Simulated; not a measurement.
# LiBr (001) on Rh(100): work function and capacitance, part 2 of 5

Aim: how a film of LiBr (001) changes the work function of Rh(100), and how thick it looks to a field.

Plane-wave DFT, PBE-D3(BJ), built-in PAW.

So far, work function, upper face (eV): step 2 (the bare metal) 5.07.

## (3) Film on the metal, relaxed, 10 atoms, units 1

System of this step: 1 unit of LiBr (001) on Rh(100). The cell holds 10 atoms: 8 Rh, 1 Li and 1 Br. Cell: a = 3.889 Å, b = 3.889 Å, c = 26.346 Å, α = 90.0°, β = 90.0°, γ = 90.0°. Regions: metal, 8 atoms (8 Rh); film, 2 atoms (1 Li and 1 Br). Vacuum lies along c.

The structure is relaxed first, because levels and dipoles at a surface follow the positions of the outer atoms.

Input file input.yaml:

```yaml
crystal:
  lattice:
    - [3.8890873, 0.0, 0.0]
    - [0.0, 3.8890873, 0.0]
    - [0.0, 0.0, 26.3463026092]
  atoms:
    - { symbol: Rh, position: [0.0, 0.5, 0.3416039106] }
    - { symbol: Rh, position: [0.5, 0.0, 0.3416039106] }
    - { symbol: Rh, position: [0.0, 0.0, 0.4123956606] }
    - { symbol: Rh, position: [0.5, 0.5, 0.4123956606] }
    - { symbol: Rh, position: [0.0, 0.5, 0.4831874107] }
    - { symbol: Rh, position: [0.5, 0.0, 0.4831874107] }
    - { symbol: Rh, position: [0.0, 0.0, 0.5539791608] }
    - { symbol: Rh, position: [0.5, 0.5, 0.5539791608] }
    - { symbol: Li, position: [0.5, 0.5, 0.6583960894] }
    - { symbol: Br, position: [0.0, 0.0, 0.6583960894] }
kpoints:
  mp_grid: { grid: [10, 10, 1] }
hamiltonian:
  xc: pbe
  dispersion: d3bj
scf:
  occupations: { method: fermi_dirac, width: 0.1 }
  convergence: { dr2_threshold: 1.0e-09 }
efield:
  axis: 3
  dipole_correction: true
  ramp_position: 0.97
  ramp_width: 0.06
relax:
  f_tol: 0.01
  max_steps: 90
  constraints: [{ sites: [0, 1, 2, 3] }]
output:
  write_potential: true
  write_density: true
  volumetric_format: npy
```

Started as:

```console
$ dft run input.yaml --threads 4 --pin off --max-ram 12288MiB --backend cpu --events-out ev --progress --plain --runs-dir out
```

Numbers of over 12 decimals in the logs are rounded to 6 here.

What it wrote:

```text
[...]
Crystal: 10 atoms, lattice volume = 398.488 Å³
Basis set: ecut = 420 eV, 7873 PW (Γ), exchange–correlation on 54×54×360 points (8 copies of the dense FFT grid, shifted against one another)
Bands: 88, of which v1, the nominal top of the filled ones, is band 73 counted from 1 (72 counted from 0)
Symmetry: 8 space group operations
[...]
k-points: 21 of 100
[...]
SCF iter   1: F=—  HF=-54213.916882 eV  |F-HF|=—  |Δ(HF+E_count)|=         —  Δρ=1.01e-2  dr2=4.91e0  ethr=1.77e-3  p=0.163 e·Å  D=7.41e-2 V/Å  ΔV_dip=-1.95 eV  dr2_dipole=1.54e0  V_vac-E_F(+/−)=2.88/4.83 eV  ⟨swp⟩=8.7  Hψ=8225  notcnv=0  defer=14
[...]
SCF iter  12: F=-54213.843895 eV  HF=-54213.843895 eV  |F-HF|=9.50e-9  |Δ(HF+E_count)|=   1.77e-8  Δρ=1.47e-7  dr2=2.16e-10  ethr=1.00e-12  p=0.143 e·Å  D=6.51e-2 V/Å  ΔV_dip=-1.72 eV  dr2_dipole=2.26e-11  V_vac-E_F(+/−)=3.35/5.06 eV  ⟨swp⟩=7.5  Hψ=9829  notcnv=0
SCF 1 converged in 12 iterations: F = -54213.843895 eV  dr2 = 2.16e-10
[...]
relax step   1: F+E_penalty+E_count = -54213.84389542 eV  Δ(F+E_penalty+E_count) = +0.000e0 eV  max|allowed force component| = 9.266e-1 eV/Å  Δτ_max = 0.0000 Å  (12 SCF iters, accepted)
[...]
SCF iter  11: F=-54213.973528 eV  HF=-54213.973528 eV  |F-HF|=7.84e-9  |Δ(HF+E_count)|=   2.41e-8  Δρ=2.40e-7  dr2=4.61e-10  ethr=1.00e-12  p=0.116 e·Å  D=5.27e-2 V/Å  ΔV_dip=-1.39 eV  dr2_dipole=3.71e-12  V_vac-E_F(+/−)=3.68/5.07 eV  ⟨swp⟩=9.0  Hψ=11574  notcnv=0
SCF 2 converged in 11 iterations: F = -54213.973528 eV  dr2 = 4.61e-10
relax step   2: F+E_penalty+E_count = -54213.97352797 eV  Δ(F+E_penalty+E_count) = -1.296e-1 eV  max|allowed force component| = 2.577e-1 eV/Å  Δτ_max = 0.1958 Å  (11 SCF iters, accepted)
SCF iter   1: F=—  HF=-54214.017274 eV  |F-HF|=—  |Δ(HF+E_count)|=         —  Δρ=5.17e-3  dr2=4.82e-1  ethr=1.43e-3  p=0.116 e·Å  D=5.27e-2 V/Å  ΔV_dip=-1.39 eV  dr2_dipole=7.28e-2  V_vac-E_F(+/−)=3.70/5.09 eV  ⟨swp⟩=4.6  Hψ=4091  notcnv=0  defer=41
[...]
SCF iter  11: F=-54213.997077 eV  HF=-54213.997077 eV  |F-HF|=4.87e-9  |Δ(HF+E_count)|=   9.42e-9  Δρ=2.27e-7  dr2=7.69e-10  ethr=1.00e-12  p=0.116 e·Å  D=5.28e-2 V/Å  ΔV_dip=-1.39 eV  dr2_dipole=2.68e-11  V_vac-E_F(+/−)=3.68/5.07 eV  ⟨swp⟩=6.7  Hψ=12614  notcnv=0
SCF 3 converged in 11 iterations: F = -54213.997077 eV  dr2 = 7.69e-10
relax step   3: F+E_penalty+E_count = -54213.99707674 eV  Δ(F+E_penalty+E_count) = -2.355e-2 eV  max|allowed force component| = 1.489e-1 eV/Å  Δτ_max = 0.1946 Å  (11 SCF iters, accepted)
[...]
relax step   4: F+E_penalty+E_count = -54214.00227530 eV  Δ(F+E_penalty+E_count) = -5.199e-3 eV  max|allowed force component| = 1.871e-2 eV/Å  Δτ_max = 0.0350 Å  (10 SCF iters, accepted)
SCF iter   1: F=—  HF=-54214.003484 eV  |F-HF|=—  |Δ(HF+E_count)|=         —  Δρ=3.39e-4  dr2=9.03e-4  ethr=1.72e-5  p=0.111 e·Å  D=5.02e-2 V/Å  ΔV_dip=-1.32 eV  dr2_dipole=3.16e-4  V_vac-E_F(+/−)=3.74/5.07 eV  ⟨swp⟩=2.1  Hψ=3223  notcnv=0  defer=38
[...]
SCF iter   8: F=-54214.002408 eV  HF=-54214.002408 eV  |F-HF|=6.09e-9  |Δ(HF+E_count)|=   3.00e-8  Δρ=2.56e-7  dr2=4.31e-10  ethr=1.00e-12  p=0.113 e·Å  D=5.12e-2 V/Å  ΔV_dip=-1.35 eV  dr2_dipole=6.70e-12  V_vac-E_F(+/−)=3.72/5.07 eV  ⟨swp⟩=8.9  Hψ=11619  notcnv=0
SCF 5 converged in 8 iterations: F = -54214.002408 eV  dr2 = 4.31e-10
relax step   5: F+E_penalty+E_count = -54214.00240833 eV  Δ(F+E_penalty+E_count) = -1.330e-4 eV  max|allowed force component| = 3.708e-3 eV/Å  Δτ_max = 0.0099 Å  (8 SCF iters, accepted)
NSCF: frozen V_eff on 21 k-points
[...]
SCF converged after 8 iterations
Free energy (F): -54214.002408 eV
[...]
Internal energy: -54213.504346 eV  (E = F + TS)
E sigma→0 (E₀):  -54213.753377 eV
Entropy (-TS):   -0.498063 eV (-49.806 meV/atom)
Fermi energy:    3.906589 eV
Dipole field:    D = 0.051190 V/Å  (p = 0.112730 e·Å, saw-weighted, corrected)
Work function:   Φ+ = 3.7197 eV   Φ− = 5.0684 eV
[...]
--- Forces (eV/Å), atoms counted from 1 ---
  atom   1  Rh     0.00000000     0.00000000     0.51887066
  atom   2  Rh     0.00000000     0.00000000     0.51887066
  atom   3  Rh    -0.00000000     0.00000000    -0.56866685
  atom   4  Rh     0.00000000     0.00000000    -0.46526968
  atom   5  Rh     0.00000000     0.00000000    -0.00174367
  atom   6  Rh     0.00000000     0.00000000    -0.00174367
  atom   7  Rh     0.00000000     0.00000000    -0.00202744
  atom   8  Rh     0.00000000     0.00000000     0.00342632
  atom   9  Li    -0.00000000     0.00000000    -0.00370801
  atom  10  Br    -0.00000000     0.00000000     0.00198630
  max |Σ_I F_I| component: 5.38e-6 eV/Å
--- Band table (eV; the first three rows and the last of 21) ---
  k-point 0: bands = [... 69 lower, 4.0283, 4.0283, 4.1553, 4.2815, 4.4910, 4.5973, 4.6017, 4.6017, ... 11 higher]
  k-point 1: bands = [... 69 lower, 3.9416, 3.9610, 4.1078, 4.1860, 4.3669, 4.4045, 4.5259, 4.5388, ... 11 higher]
  k-point 2: bands = [... 69 lower, 3.6953, 3.7257, 3.7476, 3.9922, 4.0708, 4.1901, 4.1988, 4.4807, ... 11 higher]
  k-point 20: bands = [... 69 lower, 3.6411, 3.6411, 3.7594, 3.8641, 4.3687, 4.3732, 4.3732, 4.5060, ... 11 higher]
--- Relaxed structure (5 steps of the walk, 5 accepted, 0 SCFs on fresh bases) ---
  F+E_penalty+E_count = -54214.00240833 eV   max|allowed force component| = 3.708e-3 eV/Å
  atoms:
    - { symbol: Rh, position: [0.0, 0.5, 0.3416039106] }
    - { symbol: Rh, position: [0.5, 0.0, 0.3416039106] }
    - { symbol: Rh, position: [0.0, 0.0, 0.4123956606] }
    - { symbol: Rh, position: [0.5, 0.5, 0.4123956606] }
    - { symbol: Rh, position: [0, 0.5, 0.483606] }
    - { symbol: Rh, position: [0.5, 0.0, 0.483606] }
    - { symbol: Rh, position: [0, 0.0, 0.555538] }
    - { symbol: Rh, position: [0.5, 0.5, 0.549004] }
    - { symbol: Li, position: [0.5, 0.5, 0.644922] }
    - { symbol: Br, position: [0, 0.0, 0.654350] }
```

It took 1.8 min on 4 threads of Arm Neoverse V1, shared host; peak memory 1.3 GiB; 7.1 min of CPU time.

This run has no spin polarisation, although Rh can carry a moment.

Relaxation path:

```csv
step,energy less that of the first step (eV),largest force component (eV/Å)
1,0.0000,0.9266
2,-0.1296,0.2577
3,-0.1532,0.1489
4,-0.1584,0.0187
5,-0.1585,0.0037
```

Forces are held to the 8 operations that the run works with; a distortion that breaks them can't arise in this run.

The atoms that moved most (Å):

```csv
atom,dx,dy,dz,length
Li9,0.000,0.000,-0.355,0.355
Rh8,0.000,0.000,-0.131,0.131
Br10,0.000,0.000,-0.107,0.107
Rh7,0.000,0.000,0.041,0.041
Rh5,0.000,0.000,0.011,0.011
Rh6,0.000,0.000,0.011,0.011
```

Numbers from this step:

```yaml
energy_at_zero_smearing: -54213.7534 eV
work_function_upper_face: 3.720 eV
work_function_lower_face: 5.068 eV
dipole_along_the_normal: 0.1127 e·Å
step_between_the_vacuum_levels: -1.349 eV
```

Running mean over 1.865 and then 2.75 Å of the planar mean; the ramp of the sawtooth is left out. Table of electron's electrostatic potential energy less the Fermi level by z:

```csv
z (Å),electron's electrostatic potential energy less the Fermi level (eV)
3.5,5.07
4.0,5.07
4.5,5.06
5.0,5.05
5.5,5.00
6.0,4.83
6.5,4.12
7.0,2.33
7.5,-0.417
8.0,-3.49
8.5,-6.57
9.0,-9.39
9.5,-11.4
10.0,-12.3
10.5,-12.5
11.0,-12.5
11.5,-12.6
12.0,-12.7
12.5,-12.8
13.0,-12.9
13.5,-12.7
14.0,-12.0
14.5,-10.3
15.0,-8.31
15.5,-6.71
16.0,-5.51
16.5,-4.45
17.0,-3.59
17.5,-2.83
18.0,-1.69
18.5,-0.0698
19.0,1.61
19.5,2.89
20.0,3.50
20.5,3.67
21.0,3.71
21.5,3.72
22.0,3.72
22.5,3.72
23.0,3.72
```

The relaxation took 5 steps and lowered the energy by 0.16 eV; the largest force on the free atoms ends at 0.0037 eV/Å.

The work function is now 3.72 eV, -1.35 eV from the bare metal.

## (4) Atoms held, 10 atoms, units 1, field 0.1 V/Å

A sawtooth potential applies the field, turning back in the middle of the vacuum. With the dipole correction the typed value is the field outside the slab. The induced dipole is small, so the SCF threshold is tight.

Input file input.yaml:

```yaml
crystal:
  lattice:
    - [3.8890873, 0.0, 0.0]
    - [0.0, 3.8890873, 0.0]
    - [0.0, 0.0, 26.3463026092]
  atoms:
    - { symbol: Rh, position: [0.0, 0.5, 0.3416039106] }
    - { symbol: Rh, position: [0.5, 0.0, 0.3416039106] }
    - { symbol: Rh, position: [0.0, 0.0, 0.4123956606] }
    - { symbol: Rh, position: [0.5, 0.5, 0.4123956606] }
    - { symbol: Rh, position: [0.0, 0.5, 0.4836057366] }
    - { symbol: Rh, position: [0.5, 0.0, 0.4836057366] }
    - { symbol: Rh, position: [0.0, 0.0, 0.5555383035] }
    - { symbol: Rh, position: [0.5, 0.5, 0.5490038092] }
    - { symbol: Li, position: [0.5, 0.5, 0.6449218] }
    - { symbol: Br, position: [0.0, 0.0, 0.6543504189] }
kpoints:
  mp_grid: { grid: [10, 10, 1] }
hamiltonian:
  xc: pbe
  dispersion: d3bj
scf:
  occupations: { method: fermi_dirac, width: 0.1 }
  convergence: { dr2_threshold: 1.0e-10 }
efield:
  axis: 3
  dipole_correction: true
  ramp_position: 0.9542
  ramp_width: 0.0792
  amplitude: 0.1
output:
  write_potential: true
  write_density: true
  volumetric_format: npy
```

What it wrote:

```text
[...]
Crystal: 10 atoms, lattice volume = 398.488 Å³
Basis set: ecut = 420 eV, 7873 PW (Γ)
Bands: 88, of which v1, the nominal top of the filled ones, is band 73 counted from 1 (72 counted from 0)
Symmetry: 8 space group operations
[...]
k-points: 21 of 100
[...]
SCF iter   1: F=—  HF=-54217.743276 eV  |F-HF|=—  |Δ(HF+E_count)|=         —  Δρ=5.68e-2  dr2=1.78e1  ethr=3.10e-3  p=0.093 e·Å  D=4.22e-2 V/Å  ΔV_dip=-1.11 eV  dr2_dipole=1.13e0  V_vac-E_F(+/−)=6.44/5.20 eV  ⟨swp⟩=9.9  Hψ=8658  notcnv=0  defer=14
[...]
SCF iter  14: F=-54214.018189 eV  HF=-54214.018189 eV  |F-HF|=2.91e-11  |Δ(HF+E_count)|=   1.60e-9  Δρ=8.01e-8  dr2=3.11e-11  ethr=1.00e-12  p=0.203 e·Å  D=9.20e-2 V/Å  ΔV_dip=-2.42 eV  dr2_dipole=5.62e-13  V_vac-E_F(+/−)=4.35/4.42 eV  ⟨swp⟩=12.9  Hψ=7127  notcnv=0
SCF 1 converged in 14 iterations: F = -54214.018189 eV  dr2 = 3.11e-11
[...]
SCF converged after 14 iterations
Free energy (F): -54214.018189 eV
[...]
Internal energy: -54213.520406 eV  (E = F + TS)
E sigma→0 (E₀):  -54213.769297 eV
Entropy (-TS):   -0.497783 eV (-49.778 meV/atom)
Fermi energy:    3.878265 eV
Dipole field:    D = 0.092032 V/Å  (p = 0.202672 e·Å, saw-weighted, corrected)
Work function:   not extracted (applied field tilts the vacuum); planar V_es + V_field profile in the machine report
[...]
--- Band table (eV; the first three rows and the last of 21) ---
  k-point 0: bands = [... 69 lower, 4.0004, 4.0004, 4.1265, 4.2530, 4.4627, 4.5688, 4.5734, 4.5734, ... 11 higher]
  k-point 1: bands = [... 69 lower, 3.9138, 3.9325, 4.0798, 4.1579, 4.3385, 4.3756, 4.4979, 4.5089, ... 11 higher]
  k-point 2: bands = [... 69 lower, 3.6670, 3.6958, 3.7190, 3.9638, 4.0431, 4.1619, 4.1701, 4.4524, ... 11 higher]
  k-point 20: bands = [... 69 lower, 3.6131, 3.6131, 3.7310, 3.8369, 4.3405, 4.3449, 4.3449, 4.4777, ... 11 higher]
```

The job ended after 38 s (4 threads; peak memory 1.4 GiB; 2.4 min of CPU time).

The column dr2 measures how far the density is from self-consistency, as an energy; F and HF (Harris–Foulkes) agree once it is small.

Numbers from this step:

| Quantity | Value |
| --- | --- |
| energy at zero smearing | -54213.7693 eV |
| dipole along the normal | 0.2027 e·Å |

The dipole is 0.203 e·Å.

## (5) Atoms held, 10 atoms, units 1, field -0.1 V/Å

input.yaml: that of step 4 with these lines changed.

```diff
@@ -29,3 +29,3 @@
   ramp_width: 0.0792
-  amplitude: 0.1
+  amplitude: -0.1
 output:
```

What it wrote:

```text
[...]
Crystal: 10 atoms, lattice volume = 398.488 Å³
Basis set: ecut = 420 eV, 7873 PW (Γ)
Bands: 88, of which v1, the nominal top of the filled ones, is band 73 counted from 1 (72 counted from 0)
Symmetry: 8 space group operations
[...]
k-points: 21 of 100
[...]
SCF iter   1: F=—  HF=-54217.739488 eV  |F-HF|=—  |Δ(HF+E_count)|=         —  Δρ=5.67e-2  dr2=1.84e1  ethr=3.10e-3  p=-0.092 e·Å  D=-4.18e-2 V/Å  ΔV_dip=1.10 eV  dr2_dipole=1.26e0  V_vac-E_F(+/−)=5.19/6.45 eV  ⟨swp⟩=10.0  Hψ=8668  notcnv=0  defer=15
[...]
SCF iter  14: F=-54213.995647 eV  HF=-54213.995647 eV  |F-HF|=1.24e-10  |Δ(HF+E_count)|=   1.56e-9  Δρ=8.98e-8  dr2=3.38e-11  ethr=1.00e-12  p=0.023 e·Å  D=1.03e-2 V/Å  ΔV_dip=-0.27 eV  dr2_dipole=2.24e-12  V_vac-E_F(+/−)=3.02/5.66 eV  ⟨swp⟩=12.6  Hψ=7374  notcnv=0
SCF 1 converged in 14 iterations: F = -54213.995647 eV  dr2 = 3.38e-11
[...]
SCF converged after 14 iterations
Free energy (F): -54213.995647 eV
[...]
Internal energy: -54213.497301 eV  (E = F + TS)
E sigma→0 (E₀):  -54213.746474 eV
Entropy (-TS):   -0.498346 eV (-49.835 meV/atom)
Fermi energy:    3.916955 eV
Dipole field:    D = 0.010315 V/Å  (p = 0.022715 e·Å, saw-weighted, corrected)
Work function:   not extracted (applied field tilts the vacuum); planar V_es + V_field profile in the machine report
[...]
--- Band table (eV; the first three rows and the last of 21) ---
  k-point 0: bands = [... 69 lower, 4.0382, 4.0382, 4.1662, 4.2921, 4.5014, 4.6078, 4.6121, 4.6121, ... 11 higher]
  k-point 1: bands = [... 69 lower, 3.9515, 3.9714, 4.1178, 4.1961, 4.3773, 4.4154, 4.5360, 4.5503, ... 11 higher]
  k-point 2: bands = [... 69 lower, 3.7056, 3.7377, 3.7581, 4.0026, 4.0804, 4.2003, 4.2095, 4.4911, ... 11 higher]
  k-point 20: bands = [... 69 lower, 3.6511, 3.6511, 3.7699, 3.8735, 4.3791, 4.3836, 4.3836, 4.5164, ... 11 higher]
```

Elapsed: 38 s, on 4 threads; peak memory 1.4 GiB.

Numbers from this step:

* energy at zero smearing: -54213.7465 eV
* dipole along the normal: 0.02272 e·Å

The dipole is 0.0227 e·Å.

## (6) Response with the atoms held, 10 atoms, units 1

This step: plane-wave DFT, PBE-D3(BJ), built-in PAW; a film on a metal in a field, atoms held.

The two fields give this film's response with the atoms held: the electronic part.

Numbers from this step:

```yaml
equivalent_conductor_thickness_p_eps_0ae: 10.76 Å
distance_between_the_outer_atoms: 8.240 Å
vacuum_equivalent_thickness: -0.8650 Å
film_thickness: 2.603 Å
```

Local field over the applied field, running mean. From the potentials at -0.1 and 0.1 V/Å; running mean over 1.865 and then 2.75 Å. Local field over applied field against z:

z (Å), local field over applied field and a bar from the least value:
```
        5      0.976 #############################
        6      0.880 ##########################
        7      0.628 ###################
        8      0.298 #########
        9      0.066 ##
       10     -0.003 
       11      0.000 
       12     -0.001 
       13     -0.001 
       14      0.015 #
       15      0.061 ##
       16      0.115 ####
       17      0.210 ######
       18      0.415 #############
       19      0.695 #####################
       20      0.905 ###########################
       21      0.983 ##############################
       22      0.997 ##############################
```

Electrons, planar mean, per unit field. Table of induced electron density by z:

z (Å), induced electron density (e/Å³ per V/Å) and a bar from the least value:
```
      4.5    0.00002 #############
      5.0    0.00006 ##############
      5.5    0.00017 ##############
      6.0    0.00041 ###############
      6.5    0.00096 #################
      7.0    0.00206 ######################
      7.5    0.00362 ############################
      8.0    0.00402 ##############################
      8.5   -0.00001 #############
      9.0    0.00040 ###############
      9.5   -0.00018 #############
     10.0   -0.00019 #############
     10.5    0.00013 ##############
     11.0    0.00014 ##############
     11.5   -0.00005 #############
     12.0   -0.00005 #############
     12.5   -0.00001 #############
     13.0    0.00006 ##############
     13.5    0.00004 #############
     14.0   -0.00025 ############
     14.5    0.00026 ##############
     15.0   -0.00061 ###########
     15.5   -0.00133 ########
     16.0    0.00008 ##############
     16.5    0.00034 ###############
     17.0    0.00026 ##############
     17.5   -0.00048 ###########
     18.0   -0.00317 
     18.5   -0.00322 
     19.0   -0.00172 ######
     19.5   -0.00074 ##########
     20.0   -0.00030 ############
     20.5   -0.00011 #############
     21.0   -0.00004 #############
     21.5   -0.00002 #############
     22.0   -0.00001 #############
```

By hand: between -0.1 and 0.1 V/Å the dipole changes by 0.1800 e·Å, a slope of 0.8998 e·Å²/V. A perfect conductor of thickness t has p = ε₀AEt, so t = 180.95 × 0.8998 / 15.125 = 10.76 Å (e/ε₀ = 180.95 V·Å, A in Å²).

From the metal's top layer to the film's top atom it is 2.6 Å, gap included. Seen from far outside, the potential is that of a bare conductor whose surface lies 0.86 Å over the top atom: the vacuum-equivalent thickness, -0.86 Å.

[end of part 2 of 5]

[Logs are printed without paths, hosts, clocks, repeated set-up lines and the standing remarks that a program may print on its own settings, such as how far it seeks lower states.]

[Hosts, paths, dates, database ids (printed as entryN), source tags and the programs' standing remarks are cut or masked in the printed files.]

[Maps of the electrostatic potential energy from the program leave out the sawtooth potential of an applied field or a dipole correction, so their vacuum need not be flat; planar profiles and work functions include it.]
